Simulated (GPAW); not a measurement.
# A GW run on MgBr2 (1T monolayer) in GPAW, with inputs changed

A base run on MgBr2 (1T monolayer), then changed inputs.

Method: PBE and many-body steps on it, plane waves, in GPAW 26.7.0.

**1. Set-up**

The cell holds 3 atoms: 1 Mg and 2 Br. Cell: a = 3.883 Å, b = 3.883 Å, c = 14.000 Å, α = 90.0°, β = 90.0°, γ = 120.0°. Vacuum lies along c.

Coordinates:

```xyz
3
Lattice="3.8830 0.0000 0.0000 -1.9415 3.3628 0.0000 0.0000 0.0000 14.0000" Properties=species:S:1:pos:R:3
Mg    0.0000    0.0000    7.0000
Br    0.0000    2.2419    8.5087
Br    1.9415    1.1209    5.4913
```

The structure was relaxed with PBE. The runs that relaxed it are not among those shown.

**2. Base**

This step: GPAW 26.7.0; G0W0 on PBE, plane waves, PAW.

Now the one-shot GW correction: screening in the RPA, then the self-energy of the levels asked for.

File run.py:

```python
import json
import numpy as np
from gpaw.mpi import world
from gpaw.response.g0w0 import G0W0

gw = G0W0('full.gpw',
    filename='gw',
    kpts=[0],
    bands=(10, 14),
    ecut=24,
    nbands=48,
    truncation='2D',
    integrate_gamma='sphere',
    q0_correction=True,
    frequencies={'type': 'nonlinear', 'domega0': 0.15, 'omega2': 15.0},
    eta=0.1,
    nblocksmax=True)
gw.calculate()
res = {mode: {k: v for k, v in r.items() if k != 'sigma_eskwn'}
       for mode, r in gw.all_results.items()}

if world.rank == 0:
    with open('result.json', 'w') as f:
        json.dump(res, f, default=lambda x: x.tolist())
```

Launch:

```sh
$ mpirun -n 4 gpaw python run.py
```

Numbers of over 12 decimals in the logs are rounded to 6 here.

Output:

```text
Using integrator: PointIntegrator
NonLinearFrequencyDescriptor(from 0.000 to 99.497 eV, 178 points)
Nonperiodic BCs:  [False False  True]
Using integrator: PointIntegrator
NonLinearFrequencyDescriptor(from 0.000 to 99.497 eV, 178 points)
Nonperiodic BCs:  [False False  True]
Applying analytical 2D correction to W:
    Evaluating Gamma point contribution to W on a 15x15x1 grid
  ___  _ _ _
 |   || | | |
 | | || | | |
 |__ ||_____|
 |___|

BZ k-points: Symmetries present (total): 12

  [... matrices ...]
81 k-points: 9 x 9 x 1 Monkhorst-Pack grid
12 k-points in the irreducible part of the Brillouin zone
       k-points in crystal coordinates                weights
   0:     0.00000000    0.00000000    0.00000000          1/81
   1:     0.11111111    0.00000000    0.00000000          6/81
   2:     0.22222222   -0.11111111    0.00000000          6/81
   3:     0.22222222    0.00000000    0.00000000          6/81
   4:     0.33333333   -0.11111111    0.00000000         12/81
   5:     0.33333333    0.00000000    0.00000000          6/81
   6:     0.33333333    0.33333333    0.00000000          2/81
   7:     0.44444444   -0.22222222    0.00000000          6/81
   8:     0.44444444   -0.11111111    0.00000000         12/81
   9:     0.44444444    0.00000000    0.00000000          6/81
          ...
  11:     0.44444444    0.44444444    0.00000000          6/81

Distributing spins, k-points and bands (1 x 1 x 4) over 1 process
Number of blocks: 4

Quasi particle states:
k-points (IBZ indices): [0]
Band range: (10, 14)
  [... matrices ...]
Computational parameters:
Plane wave cut-off: 24 eV
Number of bands: 48
Coulomb cutoff: 2D
Broadening: 0.1 eV

fxc modes: GW
Kernel: RPA
Using full-frequency real axis integration
Summing all q:

Calculating screened Coulomb potential
2D Coulomb truncation
NonLinearFrequencyDescriptor(from 0.000 to 99.497 eV, 178 points)
Removing empty qpoint cache files...

Calculating chi0 body with:
    Ground state adapter containing:
    Number of spins: 1
    Number of kpoints: 81
    Number of irreducible kpoints: 12
    Number of completely occupied states: 12
    Number of partially occupied states: 12
    Occupied states memory: 5.126953125 M / cpu

    Linear response parametrization:
    q_c: [0.0, 0.0, 0.0]
    Number of frequency points: 178
    Planewave cutoff: 24.0
    Number of bands: 48
    Number of planewaves: 53
    Broadening (eta): 0.1
    comm.size: 4
    kncomm.size: 1
    blockcomm.size: 4

    Memory estimate of potentially large arrays:
        chi0_wGG: 1.907356 M / cpu
Integrating chi0 body.

Symmetries of q_c:
    Direct symmetries (Uq -> q): 12
    Indirect symmetries (TUq -> q): 0
In total 12 allowed symmetries.

  [... matrices ...]
12 groups of equivalent kpoints. 85.185185% reduction.

Integral kind: spectral function
Integrating chi0 head and wings.

Symmetries of q_c:
    Direct symmetries (Uq -> q): 12
    Indirect symmetries (TUq -> q): 0
In total 12 allowed symmetries.

  [... matrices ...]
12 groups of equivalent kpoints. 85.185185% reduction.

Integral kind: spectral function wings

Calculating chi0 body with:
    Ground state adapter containing:
    Number of spins: 1
    Number of kpoints: 81
    Number of irreducible kpoints: 12
    Number of completely occupied states: 12
    Number of partially occupied states: 12
    Occupied states memory: 5.126953125 M / cpu

[... the further q-points ...]

Results:
f:      Occupation numbers
eps:     KS-eigenvalues [eV]
vxc:     KS vxc [eV]
exx:     Exact exchange [eV]
sigma:   Self-energies [eV]
dsigma:  Self-energy derivatives
Z:       Renormalization factors
qp:      QP-energies [eV]

k-point 0 (0): (0.000, 0.000, 0.000)                GW
band       f     eps     vxc     exx   sigma  dsigma       Z      qp
                                                                   GW
  10   1.000  -3.742 -16.371 -19.913   2.164  -0.208   0.828  -4.883
  11   1.000  -3.742 -16.371 -19.913   2.164  -0.208   0.828  -4.883
  12   0.000   1.024 -10.289  -6.401  -2.034  -0.156   0.865   2.628
  13   0.000   2.289  -9.357  -5.281  -2.209  -0.165   0.858   3.892
```

Run time: 54 s. Hardware: 4 MPI ranks of Arm Neoverse V1, shared host; peak memory 1.9 GiB.

Numbers from this step:

```
G0W0 gap on the points computed              : 7.511 eV
least direct G0W0 gap on the computed points : 7.511 eV
Z at the valence top                         : 0.8279
Z at the conduction bottom                   : 0.8651
starting gap on the mesh                     : 4.767 eV
k of the valence top                         : 0, 0, 0
k of the conduction bottom                   : 0, 0, 0
```

The gap on the mesh goes from 4.77 eV to 7.51 eV, a correction of +2.74 eV.

**3. More bands than the file holds**

run.py: that of step 2 with these lines changed.

```diff
@@ -9,4 +9,4 @@
     bands=(10, 14),
-    ecut=24,
-    nbands=48,
+    ecut=32,
+    nbands=921,
     truncation='2D',
```

Launch:

```sh
$ mpirun -n 4 gpaw python run.py
```

Output:

```text

--- the script ended with ---
AssertionError: (921, 307)
```

Elapsed: 13 s, on 4 MPI ranks; peak memory 0.63 GiB.

The run stopped with an error after 13 s.

The fault put into this input: more bands than the file holds.

**4. The runs together**

Times are wall times on 4 MPI ranks of Arm Neoverse V1, shared host, good to a factor of about two.

```tsv
run	mesh	bands	screening cutoff (eV)	DFT gap (eV)	gap on the mesh (eV)	direct (eV)	time
base	9×9×1	48	24	4.767	7.511	7.511	54 s
```

**5. What came out**

```
base         : 7.511 eV
known limits : not at the basis limit; no spin-orbit coupling
```

**Reading.** Bands and cutoff are finite, so the gap is not at the basis limit. The miss can reach some tenths of an eV and take either sign; the mesh is an error of its own. These stock PAW sets were not made for GW; the filled d or f shell of Br lies in the frozen core, which bears on start and correction. In the G0W0 run levels were corrected at 1 k point alone, so a gap called «on the mesh» is the least over those, and an edge elsewhere would be missed. Mesh or cutoff lie under what a gap needs, so these runs test behaviour and cost; their gaps are not to be quoted. The many-body steps are scalar-relativistic: spin-orbit coupling is not in them.

[Paths, hosts, dates, memory and timing lines, banners, echoed tables and standing remarks are left out of the program output.]

[Logs are printed without paths, hosts, clocks, repeated set-up lines and the standing remarks that a program may print on its own settings, such as how far it seeks lower states.]

[Runs of the session that timed out or met a known fault of the program may be left out.]

[Hosts, paths, dates, database ids (printed as entryN), source tags and the programs' standing remarks are cut or masked in the printed files.]
